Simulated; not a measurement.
## Pt(100) / 5 layers LiH / Pt(100) under bias

Wanted: I(V), the biased transmission and the potential profile of Pt(100) / 5 layers LiH / Pt(100).

Main program and level: unnamed code; plane-wave DFT, PBE+D3(BJ), PAW files; relaxation of a short slab with its lowest layers held; PAW set soft_1, in the first sound run; inputs show where later runs differ.

### Step 1. The starting structure

The cell holds 18 atoms: 8 Pt, 5 H and 5 Li. Its edges and angles: a = 2.773 Å, b = 2.773 Å, c = 39.140 Å, α = 90.0°, β = 90.0°, γ = 90.0°. It derives from LiH and Pt. Vacuum lies along c.

### Step 2. Relaxation of a short slab

The distances at the junction aren't known in advance. A short slab of four layers a side finds them cheaply; its lowest layers are held. D3(BJ) dispersion is added in case the barrier binds weakly; it also acts between the metal's atoms, where it tends to overbind.

input.yaml reads:

```yaml
crystal:
  lattice:
    - [2.7731313745, 0.0, 0.0]
    - [0.0, 2.7731313745, 0.0]
    - [0.0, 0.0, 39.140183167]
  atoms:
    - { symbol: Pt, position: [0.5, 0.5, 0.1532951436] }
    - { symbol: Pt, position: [0.0, 0.0, 0.2033945515] }
    - { symbol: Pt, position: [0.5, 0.5, 0.2534939593] }
    - { symbol: Pt, position: [0.0, 0.0, 0.3035933672] }
    - { symbol: H, position: [0.0, 0.0, 0.353071053] }
    - { symbol: Li, position: [0.5, 0.5, 0.353071053] }
    - { symbol: H, position: [0.5, 0.5, 0.4073736336] }
    - { symbol: Li, position: [0.0, 0.0, 0.4073736336] }
    - { symbol: H, position: [0.0, 0.0, 0.4616762141] }
    - { symbol: Li, position: [0.5, 0.5, 0.4616762141] }
    - { symbol: H, position: [0.5, 0.5, 0.5159787946] }
    - { symbol: Li, position: [0.0, 0.0, 0.5159787946] }
    - { symbol: H, position: [0.0, 0.0, 0.5702813751] }
    - { symbol: Li, position: [0.5, 0.5, 0.5702813751] }
    - { symbol: Pt, position: [0.0, 0.0, 0.619759061] }
    - { symbol: Pt, position: [0.5, 0.5, 0.6698584689] }
    - { symbol: Pt, position: [0.0, 0.0, 0.7199578767] }
    - { symbol: Pt, position: [0.5, 0.5, 0.7700572846] }
kpoints:
  mp_grid: { grid: [9, 9, 1] }
hamiltonian:
  xc: pbe
  dispersion: d3bj
  pseudopotentials: { kind: paw, paw: { folder: soft_1 } }
scf:
  occupations: { method: fermi_dirac, width: 0.1 }
relax:
  f_tol: 0.03
  max_steps: 80
  constraints: [{ sites: [0, 1] }]
output:
  write_potential: true
  write_density: true
  volumetric_format: npy
```

Launch:

```sh
$ dft run input.yaml --threads 4 --pin off --max-ram 15360MiB --backend cpu --events-out ev --progress --plain --runs-dir out
```

Numbers of over 12 decimals in the logs are rounded to 6 here.

The program printed:

```text
Warning: crystal.symmetry: narrowed to the stabiliser of the relax constraints — unitary ops 16 → 8; lowered at sites 0, 1, 16, 17 (the operations that carried what is held of a site onto what its image site leaves free; the constrained walk keeps no symmetry that its constraints do not admit)
Engine: dft, aarch64-unknown-linux-gnu
Pseudopotentials: kind: paw
Pseudopotential: Pt, paw, valence charge 18, recommended cutoff 420 eV (normal), soft_1/Pt.paw
Pseudopotential: H, paw, valence charge 1, recommended cutoff 420 eV (normal), soft_1/H.paw
Pseudopotential: Li, paw, valence charge 3, recommended cutoff 420 eV (normal), soft_1/Li.paw
Functional definition: PBE
  parameter kappa = 0.804
  parameter beta = 0.066725
  exchange = pbe_x(kappa = kappa, mu = beta*pi^2/3)
  correlation = pbe_c(beta = beta)
Crystal: 18 atoms, lattice volume = 300.998 Å³
Basis set: ecut = 420 eV, 5991 PW (Γ), exchange–correlation on 40×40×540 points (8 copies of the dense FFT grid, shifted against one another)
Bands: 100, of which v1, the nominal top of the filled ones, is band 82 counted from 1 (81 counted from 0)
Symmetry: 8 space group operations
k-points: 15 of 81
Non-local potential: Pt, projectors of the file, l = 0: 3, l = 1: 2, l = 2: 2, l = 3: 1
Non-local potential: H, projectors of the file, l = 0: 2, l = 1: 1
Non-local potential: Li, projectors of the file, l = 0: 3, l = 1: 2, l = 2: 1
PAW form: soft (Blöchl's): semilocal exchange-correlation on the pseudo side does not see the compensation charge
PAW one-centre angular grid: Pt, 590 points (default); XC on 64 Gauss nodes
PAW one-centre angular grid: H, 110 points (default); XC on 64 Gauss nodes
PAW one-centre angular grid: Li, 110 points (default); XC on 96 Gauss nodes
Initial density: superposition of atomic densities (neutral atoms: chi_scale 0, normalization atom)
Initial wavefunctions: pseudopotential atomic-orbital guess
Functional: x = pbe(κ = 0.804, μ = 0.219515), c = pbe(β = 0.066725)
SCF iter   1: F=—  HF=-101322.336251 eV  |F-HF|=—  |Δ(HF+E_count)|=         —  Δρ=1.10e-1  dr2=9.56e2  ethr=3.10e-3  ⟨swp⟩=11.1  Hψ=7182  notcnv=0  defer=11
preconditioner: auto → LDOS  [metal: Δε(μ)=0.038 eV  Ē_g=6.395 eV  σ=0.100 eV  W_gap=0.09  n_scr=82 (ndim 8)  ℏωp=20.3 eV  f_vac=0.301  D(μ)=11.26/eV (n_scr^D=92)  β→1.0]
SCF iter   2: F=—  HF=-101313.343740 eV  |F-HF|=—  |Δ(HF+E_count)|=    8.99e0  Δρ=6.00e-2  dr2=1.29e1  ethr=3.10e-3  ⟨swp⟩=3.8  Hψ=3815  notcnv=0  defer=28
SCF iter   3: F=—  HF=-101310.582367 eV  |F-HF|=—  |Δ(HF+E_count)|=    2.76e0  Δρ=2.71e-2  dr2=4.42e0  ethr=3.10e-3  ⟨swp⟩=3.0  Hψ=3372  notcnv=0  defer=67
SCF iter   4: F=—  HF=-101309.675785 eV  |F-HF|=—  |Δ(HF+E_count)|=   9.07e-1  Δρ=5.09e-3  dr2=3.73e-1  ethr=2.70e-3  ⟨swp⟩=2.1  Hψ=2551  notcnv=0  defer=75
SCF iter   5: F=—  HF=-101309.652740 eV  |F-HF|=—  |Δ(HF+E_count)|=   2.30e-2  Δρ=2.83e-3  dr2=9.64e-2  ethr=2.28e-4  ⟨swp⟩=2.0  Hψ=2201  notcnv=0  defer=75
SCF iter   6: F=—  HF=-101309.646078 eV  |F-HF|=—  |Δ(HF+E_count)|=   6.66e-3  Δρ=1.21e-3  dr2=1.34e-2  ethr=5.88e-5  ⟨swp⟩=1.7  Hψ=1632  notcnv=0  defer=75
SCF iter   7: F=—  HF=-101309.645335 eV  |F-HF|=—  |Δ(HF+E_count)|=   7.43e-4  Δρ=4.45e-4  dr2=4.69e-3  ethr=8.18e-6  ⟨swp⟩=1.8  Hψ=1980  notcnv=0  defer=71
SCF iter   8: F=—  HF=-101309.645284 eV  |F-HF|=—  |Δ(HF+E_count)|=   5.08e-5  Δρ=1.78e-4  dr2=1.05e-3  ethr=2.86e-6  ⟨swp⟩=1.5  Hψ=1554  notcnv=0  defer=67
SCF iter   9: F=—  HF=-101309.645247 eV  |F-HF|=—  |Δ(HF+E_count)|=   3.74e-5  Δρ=8.80e-5  dr2=1.70e-4  ethr=6.42e-7  ⟨swp⟩=1.5  Hψ=1549  notcnv=0  defer=67
SCF iter  10: F=-101309.645227 eV  HF=-101309.645233 eV  |F-HF|=5.95e-6  |Δ(HF+E_count)|=   1.41e-5  Δρ=3.66e-5  dr2=8.96e-6  ethr=1.37e-8  ⟨swp⟩=11.1  Hψ=13292  notcnv=0
SCF 1 converged in 10 iterations: F = -101309.645227 eV  dr2 = 8.96e-6
  greatest PAW one-centre occupation: 1.000 electrons in one spin orbital (limit 2), on the Pt atom at site 2 (counted from 0), in its partial waves of l = 0
relax step   1: F+E_penalty+E_count = -101309.64522682 eV  Δ(F+E_penalty+E_count) = +0.000e0 eV  max|allowed force component| = 1.613e0 eV/Å  Δτ_max = 0.0000 Å  (10 SCF iters, dr2 threshold 2.25e-5 eV, accepted)
Initial density: handed on by an earlier stage of this run
Initial wavefunctions: those handed on with the density
iter 1 solved again at ethr=8.77e-4 eV; its pass at ethr=3.10e-3 eV (dr2=1.44e0 eV) is discarded
SCF iter   1: F=—  HF=-101310.096641 eV  |F-HF|=—  |Δ(HF+E_count)|=         —  Δρ=1.33e-2  dr2=1.40e0  ethr=8.77e-4  ⟨swp⟩=1.0  Hψ=5400  notcnv=0  defer=71
preconditioner: auto → LDOS  [metal: Δε(μ)=0.010 eV  Ē_g=7.335 eV  σ=0.100 eV  W_gap=0.02  n_scr=82 (ndim 8)  ℏωp=20.3 eV  f_vac=0.301  D(μ)=12.34/eV (n_scr^D=108)  β→1.0]
SCF iter   2: F=—  HF=-101310.047253 eV  |F-HF|=—  |Δ(HF+E_count)|=   4.94e-2  Δρ=4.14e-3  dr2=1.11e-1  ethr=8.51e-4  ⟨swp⟩=2.4  Hψ=2067  notcnv=0  defer=69
SCF iter   3: F=—  HF=-101310.037643 eV  |F-HF|=—  |Δ(HF+E_count)|=   9.61e-3  Δρ=2.81e-3  dr2=5.58e-2  ethr=6.77e-5  ⟨swp⟩=2.4  Hψ=3052  notcnv=0  defer=64
SCF iter   4: F=—  HF=-101310.024285 eV  |F-HF|=—  |Δ(HF+E_count)|=   1.34e-2  Δρ=7.83e-4  dr2=6.04e-3  ethr=3.41e-5  ⟨swp⟩=2.1  Hψ=2156  notcnv=0  defer=64
SCF iter   5: F=—  HF=-101310.023570 eV  |F-HF|=—  |Δ(HF+E_count)|=   7.15e-4  Δρ=3.58e-4  dr2=2.47e-3  ethr=3.68e-6  ⟨swp⟩=2.0  Hψ=2016  notcnv=0  defer=64
SCF iter   6: F=—  HF=-101310.023447 eV  |F-HF|=—  |Δ(HF+E_count)|=   1.23e-4  Δρ=1.32e-4  dr2=3.34e-4  ethr=1.51e-6  ⟨swp⟩=1.7  Hψ=1722  notcnv=0  defer=64
SCF iter   7: F=-101310.023428 eV  HF=-101310.023444 eV  |F-HF|=1.60e-5  |Δ(HF+E_count)|=   2.48e-6  Δρ=5.88e-5  dr2=2.10e-5  ethr=6.10e-8  ⟨swp⟩=11.3  Hψ=13489  notcnv=0
SCF 2 converged in 7 iterations: F = -101310.023428 eV  dr2 = 2.10e-5
  Residual-converged pass: ⟨swp⟩=1.0  Hψ=1560  notcnv=0  max |occ|·‖R‖ = 7.0e-9 eV (tolerance 1.0e-8 eV)  dr2=2.10e-5  dr2_onsite=2.82e-7  max |Δocc| = 2.4e-11
  greatest PAW one-centre occupation: 1.000 electrons in one spin orbital (limit 2), on the Pt atom at site 16 (counted from 0), in its partial waves of l = 0
relax step   2: F+E_penalty+E_count = -101310.02342832 eV  Δ(F+E_penalty+E_count) = -3.782e-1 eV  max|allowed force component| = 3.474e-1 eV/Å  Δτ_max = 0.1991 Å  (7 SCF iters, dr2 threshold 1.00e-4 eV, accepted)
SCF iter   1: F=—  HF=-101310.148200 eV  |F-HF|=—  |Δ(HF+E_count)|=         —  Δρ=1.37e-2  dr2=6.59e0  ethr=3.10e-3  ⟨swp⟩=4.8  Hψ=4189  notcnv=0  defer=36
preconditioner: auto → LDOS  [metal: Δε(μ)=0.004 eV  Ē_g=7.284 eV  σ=0.100 eV  W_gap=0.01  n_scr=82 (ndim 8)  ℏωp=20.3 eV  f_vac=0.305  D(μ)=12.73/eV (n_scr^D=110)  β→1.0]
[...]
relax step   3: F+E_penalty+E_count = -101310.06572263 eV  Δ(F+E_penalty+E_count) = -4.229e-2 eV  max|allowed force component| = 4.949e-1 eV/Å  Δτ_max = 0.1929 Å  (8 SCF iters, dr2 threshold 7.54e-6 eV, accepted)
[...]
relax step   4: F+E_penalty+E_count = -101310.12183231 eV  Δ(F+E_penalty+E_count) = -5.611e-2 eV  max|allowed force component| = 1.552e-1 eV/Å  Δτ_max = 0.2000 Å  (9 SCF iters, dr2 threshold 1.53e-5 eV, accepted)
[...]
relax step   5: F+E_penalty+E_count = -101310.15739551 eV  Δ(F+E_penalty+E_count) = -3.556e-2 eV  max|allowed force component| = 6.073e-2 eV/Å  Δτ_max = 0.1953 Å  (9 SCF iters, dr2 threshold 2.37e-6 eV, accepted)
[...]
relax step   6: F+E_penalty+E_count = -101310.17222344 eV  Δ(F+E_penalty+E_count) = -1.483e-2 eV  max|allowed force component| = 2.269e-1 eV/Å  Δτ_max = 0.1964 Å  (11 SCF iters, accepted)
[...]
relax step   7: F+E_penalty+E_count = -101310.20015410 eV  Δ(F+E_penalty+E_count) = -2.793e-2 eV  max|allowed force component| = 4.635e-2 eV/Å  Δτ_max = 0.1917 Å  (9 SCF iters, dr2 threshold 7.88e-6 eV, accepted)
iter 1 solved again at ethr=2.32e-3 eV; its pass at ethr=3.10e-3 eV (dr2=3.80e0 eV) is discarded
SCF iter   1: F=—  HF=-101310.265455 eV  |F-HF|=—  |Δ(HF+E_count)|=         —  Δρ=1.12e-2  dr2=3.80e0  ethr=2.32e-3  ⟨swp⟩=1.0  Hψ=5315  notcnv=0  defer=56
preconditioner: auto → LDOS  [metal: Δε(μ)=0.010 eV  Ē_g=7.369 eV  σ=0.100 eV  W_gap=0.02  n_scr=82 (ndim 8)  ℏωp=20.3 eV  f_vac=0.326  D(μ)=13.28/eV (n_scr^D=118)  β→1.0]
SCF iter   2: F=—  HF=-101310.227495 eV  |F-HF|=—  |Δ(HF+E_count)|=   3.80e-2  Δρ=3.82e-3  dr2=1.32e-1  ethr=2.32e-3  ⟨swp⟩=1.9  Hψ=1513  notcnv=0  defer=56
SCF iter   3: F=—  HF=-101310.215485 eV  |F-HF|=—  |Δ(HF+E_count)|=   1.20e-2  Δρ=2.79e-3  dr2=5.62e-2  ethr=8.04e-5  ⟨swp⟩=2.9  Hψ=3097  notcnv=0  defer=64
SCF iter   4: F=—  HF=-101310.203994 eV  |F-HF|=—  |Δ(HF+E_count)|=   1.15e-2  Δρ=5.80e-4  dr2=3.23e-3  ethr=3.43e-5  ⟨swp⟩=2.1  Hψ=2645  notcnv=0  defer=64
SCF iter   5: F=—  HF=-101310.203634 eV  |F-HF|=—  |Δ(HF+E_count)|=   3.60e-4  Δρ=2.76e-4  dr2=8.31e-4  ethr=1.97e-6  ⟨swp⟩=2.9  Hψ=2410  notcnv=0  defer=64
SCF iter   6: F=—  HF=-101310.203581 eV  |F-HF|=—  |Δ(HF+E_count)|=   5.27e-5  Δρ=1.24e-4  dr2=1.64e-4  ethr=5.07e-7  ⟨swp⟩=2.0  Hψ=1837  notcnv=0  defer=64
SCF iter   7: F=—  HF=-101310.203568 eV  |F-HF|=—  |Δ(HF+E_count)|=   1.33e-5  Δρ=4.48e-5  dr2=2.39e-5  ethr=9.99e-8  ⟨swp⟩=1.9  Hψ=1780  notcnv=0  defer=64
SCF iter   8: F=—  HF=-101310.203338 eV  |F-HF|=—  |Δ(HF+E_count)|=   2.30e-4  Δρ=2.35e-5  dr2=8.77e-6  ethr=1.46e-8  ⟨swp⟩=2.1  Hψ=2073  notcnv=0  defer=65
SCF iter   9: F=—  HF=-101310.203338 eV  |F-HF|=—  |Δ(HF+E_count)|=   4.14e-7  Δρ=9.98e-6  dr2=6.29e-7  ethr=5.35e-9  ⟨swp⟩=1.6  Hψ=1487  notcnv=0  defer=65
SCF iter  10: F=—  HF=-101310.203338 eV  |F-HF|=—  |Δ(HF+E_count)|=   7.37e-8  Δρ=3.42e-6  dr2=1.03e-7  ethr=6.10e-11  ⟨swp⟩=10.9  Hψ=11020  notcnv=0
SCF iter  11: F=-101310.203338 eV  HF=-101310.203338 eV  |F-HF|=1.39e-8  |Δ(HF+E_count)|=   4.34e-8  Δρ=1.80e-6  dr2=3.15e-8  ethr=6.10e-11  ⟨swp⟩=9.0  Hψ=9620  notcnv=0
SCF 8 converged in 11 iterations: F = -101310.203338 eV  dr2 = 3.15e-8
relax step   8: F+E_penalty+E_count = -101310.20333840 eV  Δ(F+E_penalty+E_count) = -3.184e-3 eV  max|allowed force component| = 2.966e-2 eV/Å  Δτ_max = 0.1153 Å  (11 SCF iters, accepted)
NSCF: frozen V_eff on 15 k-points
the band table was solved once a step of the walk had ended and its energy, with any forces and stress, was formed, with the checks that follow a solve (7306 applications of the Hamiltonian). They found nothing against the state; the energy, forces and stress were not computed again (output.eigenvalues in the input reference)
WARN: The input density's exchange-correlation potential varies sharply where the density is thin. Do not read a vacuum level from v_tot or v_xc, or from such a field of the output density. On a cell that repeats whose density bears no net charge and no dipole along the vacuum's axis use v_es (v_loc + v_h of the components); under efield.dipole_correction with no amplitude use v_es + v_field, which holds any external [...]
SCF converged after 11 iterations
Free energy (F): -101310.203338 eV
Harris-Foulkes:  -101310.203338 eV  (|F-HF|=1.39e-8)
Internal energy: -101309.783113 eV  (E = F + TS)
E sigma→0 (E₀):  -101309.993226 eV
Entropy (-TS):   -0.420226 eV (-23.346 meV/atom)
Fermi energy:    8.219763 eV
--- Per-component energies (eV) ---
  E_band       = -3535.502707
  E_kinetic    = 4931.034114
  E_local      = -201298.654304  (includes V_loc(G=0)·N_el)
  E_nonlocal   = 1536.867954
  E_hartree    = 98108.654442
  E_xc         = -1949.979564
  E_vxc        = -2288.966976  (∫ρ·V_xc dr)
  E_paw        = -75995.228519  (= ΣΔE_a)
  E_vpaw       = -2633.084204  (= ΣTr[D̂ρ^β])
  E_aug_tail   = 0.005997  (compensation charges beyond the density's cutoff)
  E_ewald      = 73364.521459
  E_disp       = -7.004692  (pairwise vdW)
  E_smearing   = -0.420226  (= −TS)
  E_closure    = 0.000000  (closes the sum)
  Σ components = -101310.203338   (vs F -101310.203338, Δ=0.00e0)
--- Forces (eV/Å), atoms counted from 1 ---
  atom   1  Pt     0.00000000     0.00000000     0.12849919
  atom   2  Pt    -0.00000000     0.00000000    -0.12120171
  atom   3  Pt     0.00000000     0.00000000    -0.00594626
  atom   4  Pt     0.00000000     0.00000000     0.02960690
  atom   5  H     -0.00000000     0.00000000    -0.02966325
  atom   6  Li     0.00000000     0.00000000    -0.00343809
  atom   7  H     -0.00000000     0.00000000    -0.00324788
  atom   8  Li     0.00000000     0.00000000     0.00738044
  atom   9  H      0.00000000     0.00000000    -0.00373226
  atom  10  Li    -0.00000000     0.00000000    -0.00815646
  atom  11  H     -0.00000000     0.00000000     0.00002217
  atom  12  Li     0.00000000     0.00000000     0.00281323
  atom  13  H      0.00000000     0.00000000     0.02791999
  atom  14  Li    -0.00000000     0.00000000     0.00720313
  atom  15  Pt    -0.00000000     0.00000000    -0.01375304
  atom  16  Pt     0.00000000     0.00000000    -0.01567911
  atom  17  Pt     0.00000000     0.00000000     0.00276632
  atom  18  Pt     0.00000000     0.00000000    -0.00137962
  max |Σ_I F_I| component: 1.37e-5 eV/Å
--- Band table (eV; the first three rows and the last of 15) ---
  k-point 0: bands = [... 78 lower, 7.3493, 7.3660, 7.8285, 7.8401, 8.3066, 8.3159, 8.3282, 8.3282, ... 14 higher]
  k-point 1: bands = [... 78 lower, 7.4708, 7.4752, 7.5644, 7.5872, 7.9465, 8.1272, 8.1325, 8.1360, ... 14 higher]
  k-point 2: bands = [... 78 lower, 7.1179, 7.1736, 7.3631, 7.3796, 8.0419, 8.0427, 8.3924, 8.3953, ... 14 higher]
  k-point 14: bands = [... 78 lower, 8.7215, 8.7511, 8.8986, 8.9758, 8.9986, 9.6397, 10.0448, 10.0733, ... 14 higher]
--- Relaxed structure (8 steps of the walk, 8 accepted, 0 SCFs on fresh bases) ---
  F+E_penalty+E_count = -101310.20333840 eV   max|allowed force component| = 2.966e-2 eV/Å
  atoms:
    - { symbol: Pt, position: [0.5, 0.5, 0.153295] }
    - { symbol: Pt, position: [0.0, 0.0, 0.203395] }
    - { symbol: Pt, position: [0.5, 0.5, 0.253963] }
    - { symbol: Pt, position: [0, 0.0, 0.306407] }
    - { symbol: H, position: [0, 0.0, 0.349481] }
    - { symbol: Li, position: [0.5, 0.5, 0.348456] }
    - { symbol: H, position: [0.5, 0.5, 0.398770] }
    - { symbol: Li, position: [0, 0.0, 0.399743] }
    - { symbol: H, position: [0, 0.0, 0.448728] }
    - { symbol: Li, position: [0.5, 0.5, 0.448737] }
    - { symbol: H, position: [0.5, 0.5, 0.498624] }
    - { symbol: Li, position: [0, 0.0, 0.497575] }
    - { symbol: H, position: [0, 0.0, 0.547816] }
    - { symbol: Li, position: [0.5, 0.5, 0.548827] }
    - { symbol: Pt, position: [0, 0.0, 0.590872] }
    - { symbol: Pt, position: [0.5, 0.5, 0.643367] }
    - { symbol: Pt, position: [0, 0.0, 0.693920] }
    - { symbol: Pt, position: [0.5, 0.5, 0.743574] }
```

It took 2.2 min on 4 threads of Arm Neoverse V1, shared host; peak memory 1.1 GiB.

Step by step:

| step | energy less that of the first step (eV) | largest force component (eV/Å) |
| --- | --- | --- |
| 1 | 0.0000 | 1.6125 |
| 2 | -0.3782 | 0.3474 |
| 3 | -0.4205 | 0.4949 |
| 4 | -0.4766 | 0.1552 |
| 5 | -0.5122 | 0.0607 |
| 6 | -0.5270 | 0.2269 |
| 7 | -0.5549 | 0.0464 |
| 8 | -0.5581 | 0.0297 |

The atoms that moved most (Å):

| atom | dx | dy | dz | length |
| --- | --- | --- | --- | --- |
| Pt15 | 0.000 | 0.000 | -1.131 | 1.131 |
| Pt16 | 0.000 | 0.000 | -1.037 | 1.037 |
| Pt18 | 0.000 | 0.000 | -1.037 | 1.037 |
| Pt17 | 0.000 | 0.000 | -1.019 | 1.019 |
| H13 | 0.000 | 0.000 | -0.879 | 0.879 |
| Li14 | 0.000 | 0.000 | -0.840 | 0.840 |
| Li12 | 0.000 | 0.000 | -0.720 | 0.720 |
| H11 | 0.000 | 0.000 | -0.679 | 0.679 |

The relaxed structure:

```cif
data_structure
_symmetry_space_group_name_H-M 'P 1'
_symmetry_Int_Tables_number 1
_cell_length_a 2.7731
_cell_length_b 2.7731
_cell_length_c 39.1402
_cell_angle_alpha 90.000
_cell_angle_beta 90.000
_cell_angle_gamma 90.000
_cell_volume 301.00
loop_
_atom_site_label
_atom_site_type_symbol
_atom_site_fract_x
_atom_site_fract_y
_atom_site_fract_z
_atom_site_occupancy
Pt1 Pt 0.50000 0.50000 0.15330 1
Pt2 Pt 0.00000 0.00000 0.20339 1
Pt3 Pt 0.50000 0.50000 0.25396 1
Pt4 Pt 0.00000 0.00000 0.30641 1
H5 H 0.00000 0.00000 0.34948 1
Li6 Li 0.50000 0.50000 0.34846 1
H7 H 0.50000 0.50000 0.39877 1
Li8 Li 0.00000 0.00000 0.39974 1
H9 H 0.00000 0.00000 0.44873 1
Li10 Li 0.50000 0.50000 0.44874 1
H11 H 0.50000 0.50000 0.49862 1
Li12 Li 0.00000 0.00000 0.49758 1
H13 H 0.00000 0.00000 0.54782 1
Li14 Li 0.50000 0.50000 0.54883 1
Pt15 Pt 0.00000 0.00000 0.59087 1
Pt16 Pt 0.50000 0.50000 0.64337 1
Pt17 Pt 0.00000 0.00000 0.69392 1
Pt18 Pt 0.50000 0.50000 0.74357 1
```

Numbers from this step:

```
free energy             : -101310.2033 eV
energy at zero smearing : -101309.9932 eV
Fermi energy            : 8.220 eV
```

The largest force component on a free atom ends at 0.030 eV/Å, under the tolerance of 0.03, after 8 steps.

[end of part 1 of 2]

[Logs are printed without paths, hosts, clocks, repeated set-up lines and the standing remarks that a program may print on its own settings, such as how far it seeks lower states.]

[Hosts, paths, dates, database ids (printed as entryN), source tags and the programs' standing remarks are cut or masked in the printed files.]
